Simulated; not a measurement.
# SnI2 (model cell, started as fluorite): phonon inputs changed

Wanted: the effect of changed and faulty phonon settings on SnI2 (model cell, started as fluorite).

Main program and level: unnamed code; DFT r2SCAN, scalar-relativistic, plane waves, PAW.

Report form: the programs' logs are mostly left out.

The structure was built from a prototype and need not be the compound's stable phase.

## Step 1: The structure

Symmetry: Fm-3m, No. 225, cubic system. Conventional cell: a = 7.829 Å, b = 7.829 Å, c = 7.829 Å, α = 90.00°, β = 90.00°, γ = 90.00°. Nearest to Sn lie 8 I at 3.39 Å. Nearest to I lie 4 Sn at 3.39 Å. Farther neighbours and most contacts between anions are not listed.

## Step 2: Zone-centre response

The cell comes from relaxations at this level that are not shown. The zone centre comes first: it holds the modes that light can see, as far as symmetry allows. The response to a homogeneous field gives the Born charges and the dielectric tensor.

Input file input.yaml:

```yaml
crystal:
  lattice:
    - [0.0, 3.9145805793, 3.9145805793]
    - [3.9145805793, 0.0, 3.9145805793]
    - [3.9145805793, 3.9145805793, 0.0]
  atoms:
    - { symbol: Sn, position: [0.0, 0.0, 0.0] }
    - { symbol: I, position: [0.25, 0.25, 0.25] }
    - { symbol: I, position: [0.75, 0.75, 0.75] }
kpoints:
  mp_grid: { grid: [8, 8, 8] }
hamiltonian:
  xc: r2scan
scf:
  occupations: { method: fixed }
output:
  eigenvalues: true
phonons:
  method: dfpt
  dielectric: true
  rigid_motions: translations
```

Command:

```
> dft run input.yaml --threads 4 --pin off --max-ram 7168MiB --backend cpu --events-out ev --progress --plain --runs-dir out
```

Elapsed: 5.3 min, on 4 threads of Arm Neoverse V1, shared host; peak memory 4.2 GiB.

This step gave:

```yaml
gap_on_the_k_mesh: 1.762 eV
volume_per_atom: 39.99 Å³
sum_rule_residual_before_enforcement: 1.98e-4 eV/Å²
miss_of_the_charge_sum_rule: 0.001239 e
estimated_error_of_the_dielectric_tensor: 0.02402
estimated_error_of_the_born_charges: 0.01853 e
point_group: m-3m
highest_optical_mode_at_the_zone_centre_no_lo_to_term: 88.13 cm⁻¹
lowest_optical_zone_centre_mode: -33.81 cm⁻¹
mean_high_frequency_dielectric_constant: 7.583
largest_born_charge_third_of_the_trace: 4.545 e
top_of_the_zone_centre_spectrum_with_the_field: 112.6 cm⁻¹
```

Without the LO-TO term. Patterns of degenerate modes are one choice out of their space. The modes at Γ (shares of kinetic energy by element, %) (negative means imaginary):

```
mode  frequency (cm⁻¹)  symmetry  Sn %  I %
   1             -33.8       T1u    68   32
   2             -33.8       T1u    68   32
   3             -33.8       T1u    68   32
   4               0.0  acoustic    32   68
   5               0.0  acoustic    32   68
   6               0.0  acoustic    32   68
   7              88.1       T2g     0  100
   8              88.1       T2g     0  100
   9              88.1       T2g     0  100
```

Displacements in mode 3 (-33.8 cm⁻¹), the largest set to 1:
```
Sn1  0.00  0.44  1.00
I2   0.00 -0.21 -0.47
I3   0.00 -0.21 -0.47
```

Displacements in mode 7 (88.1 cm⁻¹), the largest set to 1:
```
Sn1  0.00  0.00  0.00
I2   0.00 -0.55 -1.00
I3   0.00  0.55  1.00
```

Before it was imposed, the acoustic sum rule was missed by 2.0e-4 eV/Å² and the charge sum rule by 0.0012 e. Small misses are needed for a sound result but don't prove that mesh and cutoff are converged. The lowest optical mode is imaginary, 33.8i cm⁻¹, so the energy falls along it.

## Step 3: The dispersion

Stability and thermal properties need the whole zone. Linear response on a 2×2×2 q mesh gives force constants as far as a supercell of that size would, and the tensors from the zone-centre run are typed in so that the long-range dipole term is interpolated apart.

input.yaml, the sections that differ from step 2:

```yaml
phonons:
  method: dfpt
  qmesh: [2, 2, 2]
  temperatures: { t_max: 1000, t_step: 50 }
  qpath:
    path:
      - [[0.0, 0.0, 0.0], [0.5, 0.0, 0.5], [0.625, 0.25, 0.625]]
      - [[0.375, 0.375, 0.75], [0.0, 0.0, 0.0], [0.5, 0.5, 0.5], [0.5, 0.25, 0.75], [0.5, 0.0, 0.5]]
    npoints: 10
  non_analytic_term:
    high_frequency_dielectric_tensor: [[7.5828, 0.0, 0.0], [0.0, 7.5828, 0.0], [0.0, 0.0, 7.5828]]
    born_effective_charges:
      - { species: Sn, tensor: [[4.5453, 0.0, 0.0], [0.0, 4.5453, 0.0], [0.0, 0.0, 4.5453]] }
      - { species: I, tensor: [[-2.2726, 0.0, 0.0], [0.0, -2.2726, 0.0], [0.0, 0.0, -2.2726]] }
      - { species: I, tensor: [[-2.2726, 0.0, 0.0], [0.0, -2.2726, 0.0], [0.0, 0.0, -2.2726]] }
    source: "zone-centre run at this cell"
# crystal, kpoints, hamiltonian, scf, output: as in step 2
```

Run time: 10 min. Hardware: 4 threads; peak memory 4.6 GiB; 41 min of CPU time.

This step gave:

| Property | Result |
| --- | --- |
| sum-rule residual before enforcement | 2.10e-4 eV/Å² |
| lowest frequency on the path | -53.63 cm⁻¹ |
| highest frequency on the path or at a solved wavevector | 112.6 cm⁻¹ |
| lowest mode on the q mesh (acoustic modes at Γ apart) | -52.31 cm⁻¹ |

Frequencies (cm⁻¹) solved at each irreducible wavevector; negative means imaginary. Frequencies by wavevector, by row:

```
q in reciprocal lattice units  star  mode 1  mode 2  mode 3  mode 4  mode 5  mode 6  mode 7  mode 8  mode 9
                        0 0 0     1   -33.8   -33.8   -33.8       0       0       0    88.1    88.1    88.1
                     0 0 -0.5     4   -47.1   -47.1    43.4    53.4    53.4    73.1    73.1    79.3    81.2
                  0 -0.5 -0.5     3   -52.3   -52.3   -37.7    11.2    11.2    78.3    78.3   100.2   102.2
```

Symmetry leaves 3 wavevectors to solve. The lowest mode among them, the acoustic zeros apart, lies at q = (0, -0.5, -0.5) and is imaginary, 52.3i cm⁻¹, so the energy falls along it.

## Step 4: Test: a path without a q mesh

The change under test: a path without a q mesh. Against the base run the input also has no typed dielectric and Born tensors and a cap on SCF iterations.

input.yaml, the sections that differ from step 3:

```yaml
scf:
  occupations: { method: fixed }
  max_iter: 80
phonons:
  method: dfpt
  qpath: { path: [[0, 0, 0], [0.5, 0, 0]], npoints: 10 }
# crystal, kpoints, hamiltonian, output: as in step 3
```

The job ended after 0.03 s (4 threads; peak memory 0.032 GiB).

The program refused the input before any cycle.

The program's message: “Error: invalid value for `phonons.qpath`: set with method: dfpt but no qmesh — the dispersion is interpolated from the force constants that qmesh's solves give; without qmesh the run has at most the z …”

The fault put into the input: a path without a q mesh.

## Step 5: What came out

| Item | Value |
| --- | --- |
| highest optical mode at the zone centre (no LO-TO term), base | 88.1 cm⁻¹ |
| lowest optical zone-centre mode, base | -33.8 cm⁻¹ |

In words: With a path without a q mesh the run was refused at the start: a path without a q mesh. The base run itself has imaginary modes: it ran to its end, but the structure is not a minimum. The program warns that the interpolation holds no quadrupole term, so branches close to Γ can be off in this crystal. Spin-orbit coupling is left out, which can matter for the heavy elements here. The starting cell was built on a prototype and not taken from a measurement, so the phase need not exist. These are harmonic frequencies at zero temperature: anharmonic shifts, linewidths and thermal expansion are left out.

[Logs are printed without paths, hosts, clocks, repeated set-up lines and the standing remarks that a program may print on its own settings, such as how far it seeks lower states.]

[Hosts, paths, dates, database ids (printed as entryN), source tags and the programs' standing remarks are cut or masked in the printed files.]
